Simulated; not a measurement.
# A BeTe/ZnS heterostructure: alignment and tunnelling, part 3 of 5

Is the second crystal in BeTe/ZnS a barrier for electrons, for holes, or both? The lead is BeTe zinc blende(001) and the layer set into it ZnS zinc blende(001), on a common net of side 3.854 Å (-3.7 % and +0.0 % against typed lattice constants near PBE's). Layer spacings come from each crystal relaxed along the normal on that net, and the joins take bond lengths estimated from both crystals. The first steps treat the bulk crystals alone. LDA has lattice constants of its own, so the true strain differs.

LDA DFT, plane waves, PAW files (the session's first sound run).

So far, slowest decay in the lead, at its filling level (Å⁻¹): step 6 (T(E) of the stack, stack BeTe 14 / ZnS 2, barrier thickness …) 0.201.

## (7) Transmission through the layer, stack BeTe 14 / ZnS 4, barrier thickness 4.63 Å

Level of this step: LDA DFT, plane waves, PAW files; ballistic transmission by layer matching, the first crystal as both leads.

System of this step: BeTe (14) / ZnS (4). The cell holds 18 atoms: 7 Be, 7 Te, 2 Zn and 2 S. Its edges and angles: a = 3.854 Å, b = 3.854 Å, c = 24.908 Å, α = 85.6°, β = 85.6°, γ = 90.0°. Regions: 0: BeTe, 14 atoms (7 Be and 7 Te); 1: ZnS, 4 atoms (2 Zn and 2 S). The structure's axis is c.

A thicker layer on the same net, with the same lead.

input.yaml

```yaml
crystal:
  lattice:
    - [3.854, 0.0, 0.0]
    - [0.0, 3.854, 0.0]
    - [1.927, 1.927, 24.7580795138]
  atoms:
    - { symbol: Be, position: [0.0, 0.0, 0.0] }
    - { symbol: Te, position: [0.4715494694, -0.0284505306, 0.0569010612] }
    - { symbol: Be, position: [0.4430989388, 0.4430989388, 0.1138021224] }
    - { symbol: Te, position: [-0.0853515918, 0.4146484082, 0.1707031835] }
    - { symbol: Be, position: [-0.1138021224, -0.1138021224, 0.2276042447] }
    - { symbol: Te, position: [0.357747347, -0.142252653, 0.2845053059] }
    - { symbol: Be, position: [0.3292968165, 0.3292968165, 0.3414063671] }
    - { symbol: Te, position: [-0.1991537141, 0.3008462859, 0.3983074283] }
    - { symbol: Be, position: [-0.2276042447, -0.2276042447, 0.4552084895] }
    - { symbol: Te, position: [0.2439452247, -0.2560547753, 0.5121095506] }
    - { symbol: Be, position: [0.2154946941, 0.2154946941, 0.5690106118] }
    - { symbol: Te, position: [-0.3129558365, 0.1870441635, 0.625911673] }
    - { symbol: Be, position: [-0.3414063671, -0.3414063671, 0.6828127342] }
    - { symbol: Te, position: [0.1301431023, -0.3698568977, 0.7397137954] }
    - { symbol: Zn, position: [0.093578524, 0.093578524, 0.8128429519] }
    - { symbol: S, position: [-0.4321921926, 0.0678078074, 0.8643843852] }
    - { symbol: Zn, position: [-0.4579629092, -0.4579629092, 0.9159258184] }
    - { symbol: S, position: [0.0162663742, -0.4837336258, 0.9674672517] }
kpoints:
  mp_grid: { grid: [6, 6, 1] }
scf:
  occupations: { method: fixed }
  max_iter: 120
hamiltonian:
  xc: lda
output:
  eigenvalues: true
  transmission:
    leads: [[6, 8]]
    kpoints: [[0.0, 0.0], [0.5, 0.5]]
    e_range: [-1.5, 3.6]
    de: 0.06
  write_potential: true
  write_density: true
  volumetric_format: npy
  elf: true
```

Launch:

```bash
$ dft run input.yaml --threads 4 --pin off --max-ram 10240MiB --backend cpu --events-out ev --progress --plain --runs-dir out
```

Numbers of over 12 decimals in the logs are rounded to 6 here.

Output:

```text
Warning: crystal.symmetry: narrowed to the stabiliser of the k-point mesh — unitary ops 4 → 1; excluded 3 operations that carry a point of the 6×6×1 mesh (shift [0, 0, 0]) off the mesh (the run samples exactly the mesh kpoints.mp_grid names, as under crystal.symmetry.detect: false, and its converged state has the mesh's symmetry, not the crystal's; ε∞, the Born charges and the force constants of a linear response (`dielectric:` by the response, `phonons.method: dfpt`) are averaged over those of the crystal's operations that the state keeps within a tolerance, where `mesh_tensors`, `unaveraged_element` or `gamma_mean_max_change_ev_ang2` stands beside them; [rest of the remark cut]
[...]
Crystal: 18 atoms, lattice volume = 367.740 Å³
Basis set: ecut = 420 eV, 7263 PW (Γ)
Bands: 99, of which v1, the nominal top of the filled ones, is band 81 counted from 1 (80 counted from 0)
Symmetry: 1 space group operations
k-points: 20 of 36 (time reversal used)
[...]
SCF iter   1: F=—  HF=-56647.608040 eV  |F-HF|=—  |Δ(HF+E_count)|=         —  Δρ=5.28e-3  dr2=1.53e-1  ethr=1.77e-3  ⟨swp⟩=5.7  Hψ=7123  notcnv=0  defer=302
[...]
SCF iter   9: F=-56647.559897 eV  HF=-56647.559898 eV  |F-HF|=2.38e-8  |Δ(HF+E_count)|=   3.84e-8  Δρ=2.72e-6  dr2=2.40e-8  ethr=6.17e-11  ⟨swp⟩=3.1  Hψ=4079  notcnv=0
SCF 1 converged in 9 iterations: F = -56647.559897 eV  dr2 = 2.40e-8
[...]
transmission: 12 of 64 steps passed
transmission: 20 of 64 steps passed
[...]
transmission: 64 of 64 steps passed
SCF converged after 9 iterations
Free energy (F): -56647.559897 eV
[...]
Internal energy: -56647.559897 eV  (E = F + TS)
E sigma→0 (E₀):  -56647.559897 eV
Fermi energy:    8.135916 eV
[...]
--- Band table (eV; the first three rows and the last of 20) ---
  k-point 0: bands = [... 77 lower, 7.5648, 7.6288, 7.8948, 8.1359, 9.3271, 9.7530, 9.9470, 10.0249, ... 14 higher]
  k-point 1: bands = [... 77 lower, 7.2154, 7.4560, 7.4589, 7.7970, 9.8877, 9.9715, 10.3850, 10.4859, ... 14 higher]
  k-point 2: bands = [... 77 lower, 6.7404, 7.0319, 7.2740, 7.4415, 9.9377, 10.2502, 11.0022, 11.1573, ... 14 higher]
  k-point 19: bands = [... 77 lower, 4.8677, 4.9175, 4.9486, 5.1374, 9.6038, 9.8270, 9.8693, 10.1874, ... 14 higher]
--- Transmission ---
  basis      : 137 plane waves across, 32 finite elements along
  points     : 2, as listed
[...]
channels       : 0.000000e0 a spin
[...]
slowest decay  : 0.1969 /Å at (0.0000, 0.0000)
  junction   : crystal 0 to crystal 0, 9.81 to 31.75 Å
    transmission   : 0.000000e0 a spin
[...]
```

Wall time 33 s (4 threads of Arm Neoverse V2, shared host); peak memory 1.3 GiB; 2.1 min of CPU time.

This step gave:

```
free energy                      : -56647.5599 eV
Fermi energy                     : 8.136 eV
gap on the k-mesh                : 1.191 eV
potential step in the lower lead : 5.4 meV
```

One spin. Transmission, mean over the listed wavevectors against energy, zero at the highest filled level on the SCF mesh:

```csv
energy (eV),"transmission, mean over the listed wavevectors"
-1.380,0.505
-1.200,0.450
-1.020,0.373
-0.780,0.254
-0.600,0.167
-0.420,0.0880
-0.180,0.0191
0.000,0
0.180,0
0.420,0
0.600,0
0.780,0
1.020,0
1.200,0
1.380,0
1.620,0.577
1.800,0.644
1.920,0.755
1.980,0.600
2.220,0.618
2.400,0.817
2.580,1.06
2.820,1.43
3.000,1.71
3.120,1.78
3.180,1.77
3.420,1.47
3.600,1.22
```

Electrostatic potential energy in the ca plane at fractional y = 0.000, with atoms of Be and Te within 0.2 Å of it. With pseudopotentials it is smooth inside the atoms' cores, unlike the true potential.

Values in eV, 6 rows by 16 columns, each cell a mean:
```
  9   5   6  10  11  10   0   4  11  11   8  -5   5  10  11  -5
  9   4   5  10  12   9  -8  -6  10  12  12   8 -14   0  11   8
 11   9   9   9  10  10  -5  -4  10  12  12   7 -24 -11  11  11
 11  12  11   4   4   8   8   8  11  11  10   6  -9   0  11  10
 11  12  11  -1  -1   4   9  12  11  10   4 -18   4  10  11   5
 11  10  10   6   6   7   9  11  11   9   1 -26   0  11  10 -10
```
Columns run along c (16.0 Å, from fractional 0.36 to 1.00 of the cell; values clipped at the 3rd and 97th percentile), rows up along a (3.9 Å).

Valence density in the ca plane at fractional y = 0.000, with atoms of Be and Te within 0.2 Å of it. It is the smooth field of the valence electrons, not physical close to the nuclei.

Values in units of 1e0 e/Å³, 6 rows by 16 columns, each cell a mean:
```
0.2 0.4 0.2 0.1 0.1 0.1 0.4 0.3 0.1 0.1 0.2 0.6 0.4 0.1 0.0 0.1
0.2 0.4 0.3 0.1 0.0 0.1 1.0 0.8 0.1 0.0 0.0 0.3 0.9 0.5 0.1 0.1
0.1 0.2 0.2 0.2 0.1 0.1 0.6 0.6 0.1 0.0 0.0 0.3 0.9 0.8 0.1 0.1
0.1 0.1 0.1 0.3 0.3 0.2 0.2 0.2 0.1 0.1 0.1 0.3 0.8 0.5 0.1 0.1
0.1 0.0 0.1 0.4 0.5 0.2 0.1 0.1 0.1 0.2 0.3 1.8 0.4 0.1 0.0 0.1
0.1 0.1 0.1 0.3 0.3 0.2 0.2 0.1 0.1 0.2 0.4 4.8 0.4 0.0 0.0 0.1
```
Columns run along c (16.0 Å, from fractional 0.36 to 1.00 of the cell), rows up along a (3.9 Å).

ELF in the ca plane at fractional y = 0.000, with atoms of Be and Te within 0.2 Å of it. It is the smooth field of the valence electrons, not physical close to the nuclei.

Ten even steps from '0' (0.01) to '9' (0.87), each cell a mean:
```
25678874455543247766652123443221124421000110
35678995222110156655675211221112378874100112
25678995221000156544687310000014899897410014
24678864333210156545687410000015885489620014
22455433566653247655676210000015884389720014
21121113666777446776653112221113799898510014
31000013666689744554321124443222369986300014
21110013666689842221000135553210124542000013
22333213666689743321000145663200011110000110
24566533567776445765310135553210011100001110
```
Columns run along c (16.0 Å, from fractional 0.36 to 1.00 of the cell), rows up along a (3.9 Å).

At the listed wavevectors the lead's channels close after -0.18 eV and open again at +1.44 eV (grid energies). At +1.64 eV, 0.2 eV over the upper of these grid energies, the mean transmission is 0.58, and at -0.38 eV it is 0.071. In the worse lead the potential repeats within 5.4 meV, which the program lets pass.

## (8) Transmission through the layer, stack BeTe 14 / ZnS 6, barrier thickness 7.19 Å

System of this step: BeTe (14) / ZnS (6). The cell holds 20 atoms: 7 Be, 7 Te, 3 Zn and 3 S. Cell: a = 3.854 Å, b = 3.854 Å, c = 27.310 Å, α = 90.0°, β = 90.0°, γ = 90.0°. Regions: 0: BeTe, 14 atoms (7 Be and 7 Te); 1: ZnS, 6 atoms (3 Zn and 3 S). The structure's axis is c.

A thicker layer on the same net, with the same lead.

input.yaml

```yaml
crystal:
  lattice:
    - [3.854, 0.0, 0.0]
    - [0.0, 3.854, 0.0]
    - [0.0, 0.0, 27.3102133192]
  atoms:
    - { symbol: Be, position: [0.0, 0.0, 0.0] }
    - { symbol: Te, position: [0.5, 0.0, 0.0515836687] }
    - { symbol: Be, position: [0.5, 0.5, 0.1031673375] }
    - { symbol: Te, position: [0.0, 0.5, 0.1547510062] }
    - { symbol: Be, position: [0.0, 0.0, 0.206334675] }
    - { symbol: Te, position: [0.5, 0.0, 0.2579183437] }
    - { symbol: Be, position: [0.5, 0.5, 0.3095020125] }
    - { symbol: Te, position: [0.0, 0.5, 0.3610856812] }
    - { symbol: Be, position: [0.0, 0.0, 0.4126693499] }
    - { symbol: Te, position: [0.5, 0.0, 0.4642530187] }
    - { symbol: Be, position: [0.5, 0.5, 0.5158366874] }
    - { symbol: Te, position: [0.0, 0.5, 0.5674203562] }
    - { symbol: Be, position: [0.0, 0.0, 0.6190040249] }
    - { symbol: Te, position: [0.5, 0.0, 0.6705876937] }
    - { symbol: Zn, position: [0.5, 0.5, 0.7368829456] }
    - { symbol: S, position: [0.0, 0.5, 0.7836078425] }
    - { symbol: Zn, position: [0.0, 0.0, 0.8303327395] }
    - { symbol: S, position: [0.5, 0.0, 0.8770576364] }
    - { symbol: Zn, position: [0.5, 0.5, 0.9237825334] }
    - { symbol: S, position: [0.0, 0.5, 0.9705074303] }
kpoints:
  mp_grid: { grid: [6, 6, 1] }
scf:
  occupations: { method: fixed }
  max_iter: 120
hamiltonian:
  xc: lda
output:
  eigenvalues: true
  transmission:
    leads: [[6, 8]]
    kpoints: [[0.0, 0.0], [0.5, 0.5]]
    e_range: [-1.5, 3.6]
    de: 0.06
  write_potential: true
  write_density: true
  volumetric_format: npy
```

Output:

```text
[...]
Crystal: 20 atoms, lattice volume = 405.647 Å³
Basis set: ecut = 420 eV, 7955 PW (Γ)
Bands: 110, of which v1, the nominal top of the filled ones, is band 90 counted from 1 (89 counted from 0)
Symmetry: 4 space group operations
[...]
k-points: 16 of 36
[...]
k-point 15: bands = [... 86 lower, 4.8151, 4.8598, 4.9056, 5.0864, 9.4618, 9.6908, 10.0837, 10.1173, ... 16 higher]
--- Transmission ---
  basis      : 137 plane waves across, 36 finite elements along
  points     : 2, as listed
[...]
channels       : 0.000000e0 a spin
[...]
slowest decay  : 0.1967 /Å at (0.0000, 0.0000)
  junction   : crystal 0 to crystal 0, 9.81 to 34.30 Å
    transmission   : 0.000000e0 a spin
[...]
[key lines of the parts left out:]
SCF converged after 9 iterations
Free energy (F): -60764.980863 eV
Fermi energy:    8.072689 eV
```

Wall time 33 s (4 threads); peak memory 1.4 GiB.

At the listed wavevectors the lead's channels close after -0.18 eV and open again at +1.44 eV (grid energies). At +1.64 eV, 0.2 eV over the upper of these grid energies, the mean transmission is 0.53, and at -0.38 eV it is 0.013. In the worse lead the potential repeats within 4.8 meV, which the program lets pass.

## (9) T(E) of the stack, stack BeTe 14 / ZnS 8, barrier thickness 9.74 Å

System of this step: BeTe (14) / ZnS (8). The cell holds 22 atoms: 7 Be, 7 Te, 4 Zn and 4 S. Its edges and angles: a = 3.854 Å, b = 3.854 Å, c = 29.986 Å, α = 86.3°, β = 86.3°, γ = 90.0°. Regions: 0: BeTe, 14 atoms (7 Be and 7 Te); 1: ZnS, 8 atoms (4 Zn and 4 S). The structure's axis is c.

A thicker layer on the same net, with the same lead.

input.yaml

```yaml
crystal:
  lattice:
    - [3.854, 0.0, 0.0]
    - [0.0, 3.854, 0.0]
    - [1.927, 1.927, 29.8623471247]
  atoms:
    - { symbol: Be, position: [0.0, 0.0, 0.0] }
    - { symbol: Te, position: [0.4764124201, -0.0235875799, 0.0471751598] }
    - { symbol: Be, position: [0.4528248402, 0.4528248402, 0.0943503196] }
    - { symbol: Te, position: [-0.0707627397, 0.4292372603, 0.1415254794] }
    - { symbol: Be, position: [-0.0943503196, -0.0943503196, 0.1887006391] }
    - { symbol: Te, position: [0.3820621005, -0.1179378995, 0.2358757989] }
    - { symbol: Be, position: [0.3584745206, 0.3584745206, 0.2830509587] }
    - { symbol: Te, position: [-0.1651130592, 0.3348869408, 0.3302261185] }
    - { symbol: Be, position: [-0.1887006391, -0.1887006391, 0.3774012783] }
    - { symbol: Te, position: [0.287711781, -0.212288219, 0.4245764381] }
    - { symbol: Be, position: [0.2641242011, 0.2641242011, 0.4717515979] }
    - { symbol: Te, position: [-0.2594633788, 0.2405366212, 0.5189267576] }
    - { symbol: Be, position: [-0.2830509587, -0.2830509587, 0.5661019174] }
    - { symbol: Te, position: [0.1933614614, -0.3066385386, 0.6132770772] }
    - { symbol: Zn, position: [0.1630467399, 0.1630467399, 0.6739065202] }
    - { symbol: S, position: [-0.3583190773, 0.1416809227, 0.7166381547] }
    - { symbol: Zn, position: [-0.3796848946, -0.3796848946, 0.7593697892] }
    - { symbol: S, position: [0.0989492881, -0.4010507119, 0.8021014237] }
    - { symbol: Zn, position: [0.0775834709, 0.0775834709, 0.8448330582] }
    - { symbol: S, position: [-0.4437823464, 0.0562176536, 0.8875646927] }
    - { symbol: Zn, position: [-0.4651481636, -0.4651481636, 0.9302963272] }
    - { symbol: S, position: [0.0134860191, -0.4865139809, 0.9730279617] }
kpoints:
  mp_grid: { grid: [6, 6, 1] }
scf:
  occupations: { method: fixed }
  max_iter: 120
hamiltonian:
  xc: lda
output:
  eigenvalues: true
  dos: { projected: true, e_range: [-5, 7], de: 0.05 }
  transmission:
    leads: [[6, 8]]
    kpoints: [[0.0, 0.0], [0.5, 0.5]]
    e_range: [-1.5, 3.6]
    de: 0.06
  write_potential: true
  write_density: true
  volumetric_format: npy
checkpoint:
  write: b8.run
  compress: false
  write_wavefunctions: false
```

Output:

```text
[...]
Crystal: 22 atoms, lattice volume = 443.555 Å³
Basis set: ecut = 420 eV, 8695 PW (Γ)
Bands: 121, of which v1, the nominal top of the filled ones, is band 99 counted from 1 (98 counted from 0)
Symmetry: 1 space group operations
k-points: 20 of 36 (time reversal used)
[...]
k-point 19: bands = [... 95 lower, 4.7542, 4.8063, 4.8249, 5.0233, 9.4950, 9.6783, 9.7221, 10.0601, ... 18 higher]
--- Transmission ---
  basis      : 137 plane waves across, 40 finite elements along
  points     : 2, as listed
[...]
channels       : 0.000000e0 a spin
[...]
slowest decay  : 0.1965 /Å at (0.0000, 0.0000)
  junction   : crystal 0 to crystal 0, 9.81 to 36.86 Å
    transmission   : 0.000000e0 a spin
[...]
[key lines of the parts left out:]
SCF converged after 9 iterations
Free energy (F): -64882.400947 eV
Fermi energy:    8.019799 eV
```

Wall time 49 s (4 threads); peak memory 1.8 GiB; 3.2 min of CPU time.

One spin. The transmission, mean over the listed wavevectors by energy, zero at the highest filled level on the SCF mesh:

```
energy (eV)  transmission, mean over the listed wavevectors
      -1.50                                           0.468
      -1.38                                           0.395
      -1.20                                           0.251
      -1.08                                           0.167
      -0.96                                           0.107
      -0.84                                          0.0659
      -0.66                                          0.0298
      -0.54                                          0.0155
      -0.42                                         0.00570
      -0.24                                          7.1e-4
      -0.12                                               0
       0.00                                               0
       0.18                                               0
       0.30                                               0
       0.42                                               0
       0.54                                               0
       0.72                                               0
       0.84                                               0
       0.96                                               0
       1.14                                               0
       1.26                                               0
       1.38                                               0
       1.56                                           0.179
       1.68                                           0.225
       1.80                                           0.287
       1.92                                           0.378
       2.10                                           0.706
       2.22                                           0.903
       2.34                                           0.989
       2.40                                            1.23
       2.52                                           0.994
       2.64                                            1.25
       2.76                                            1.49
       2.94                                            1.94
       3.00                                            1.95
       3.06                                            1.82
       3.18                                            1.69
       3.30                                            1.70
       3.48                                            1.71
       3.60                                            1.70
```

At the listed wavevectors the lead's channels close after -0.18 eV and open again at +1.50 eV (grid energies). At +1.70 eV, 0.2 eV over the upper of these grid energies, the mean transmission is 0.23, and at -0.38 eV it is 0.0031. In the worse lead the potential repeats within 4.3 meV, which the program lets pass.

## (10) Side by side

Times are for 4 threads of Arm Neoverse V2, shared host. The runs compared:

| no. | barrier thickness (Å) | potential step in the lower lead (meV) | time | memory (GiB) |
| --- | --- | --- | --- | --- |
| 1 | 2.08 | 9.1 | 21 s | 1.0 |
| 2 | 4.63 | 5.4 | 33 s | 1.3 |
| 3 | 7.19 | 4.8 | 33 s | 1.4 |
| 4 | 9.74 | 4.3 | 49 s | 1.8 |

The runs together. Table of transmission, mean over the listed wavevectors by energy, zero at the highest filled level on the SCF mesh:

```csv
energy (eV),2.08,4.63,7.19,9.74
-1.5000,0.651,0.528,0.478,0.468
-1.2600,0.649,0.471,0.361,0.299
-1.0200,0.624,0.373,0.214,0.134
-0.7800,0.569,0.254,0.105,0.0512
-0.4800,0.438,0.114,0.0286,0.0102
-0.2400,0.297,0.0412,0.00544,7.1e-4
0.0000,0,0,0,0
0.2400,0,0,0,0
0.4800,0,0,0,0
0.7200,0,0,0,0
1.0200,0,0,0,0
1.2600,0,0,0,0
1.5000,0.196,0.519,0.447,0.145
1.7400,0.748,0.622,0.562,0.255
1.9800,0.741,0.600,0.658,0.452
2.2200,0.738,0.618,0.953,0.903
2.5200,1.02,0.978,1.12,0.994
2.7600,1.35,1.33,1.24,1.49
3.0000,1.56,1.71,1.46,1.95
3.1200,1.67,1.78,1.59,1.73
3.2400,1.81,1.75,1.70,1.68
3.3000,1.88,1.71,1.73,1.70
3.3600,1.93,1.66,1.72,1.73
3.4800,1.56,1.30,1.55,1.71
```

## (11) Aligning the bands

This step: Band offsets by the line-up of averaged potentials, LDA DFT, plane waves, PAW files.

The middles of both crystals in the thickest stack are taken as bulk-like. The averaged potential there ties each bulk run's band edges to one scale.

align.yaml

```yaml
offset:
  left: { bulk: { run: BeTe.run }, window: [6.54, 12.175], period: 2.8175 }
  right: { bulk: { run: ZnS.run }, window: [22.732, 25.978], period: 2.5521 }
  interface: { run: b8.run, axis: 3 }
```

Launch:

```bash
$ dft align-bands align.yaml -- --threads 4 --pin off
```

Output:

```text
valence offset -1.166 eV, conduction offset -0.867 eV (right less left)
  left: levels by lda on the potential of lda; from 6.54 to 12.18 Å its average varies by 0.0080 eV and climbs by +0.0080; the bulk's density to 0.00 %
  right: levels by lda on the potential of lda; from 22.73 to 25.98 Å its average varies by 0.0093 eV and climbs by +0.0081; the bulk's density to 0.00 %
  line-up -2.4757 eV
```

Elapsed: 0.07 s, on 4 threads.

This step gave:

```
valence-band offset                            : -1.166 eV
conduction-band offset                         : -0.8670 eV
line-up of the mean potentials                 : -2.476 eV
climb of the potential across the left window  : 0.008005 eV
climb of the potential across the right window : 0.008086 eV
```

The valence offset is -1.17 eV. Inside the windows the averaged potential varies by 0.0093 eV at most, within the program's limit of 0.03 eV. By hand: the valence edge lies +1.421 eV from the mean potential in the first crystal and +2.731 eV in the second, and the means differ by -2.476 eV across the join, so the offset is (+2.731) − (+1.421) + (-2.476) = -1.166 eV.

## (12) The alignment as a diagram

This step: Band alignment, LDA DFT, plane waves, PAW files.

No new run: the edges on one scale.

Band alignment, in eV, zero at the valence edge of the left side:

|  | conduction bottom | valence top |
| --- | --- | --- |
| BeTe (LDA) | 1.59 | 0.00 |
| ZnS (LDA) | 0.72 | -1.17 |

[end of part 3 of 5]

[Logs are printed without paths, hosts, clocks, repeated set-up lines and the standing remarks that a program may print on its own settings, such as how far it seeks lower states.]

[Hosts, paths, dates, database ids (printed as entryN), source tags and the programs' standing remarks are cut or masked in the printed files.]
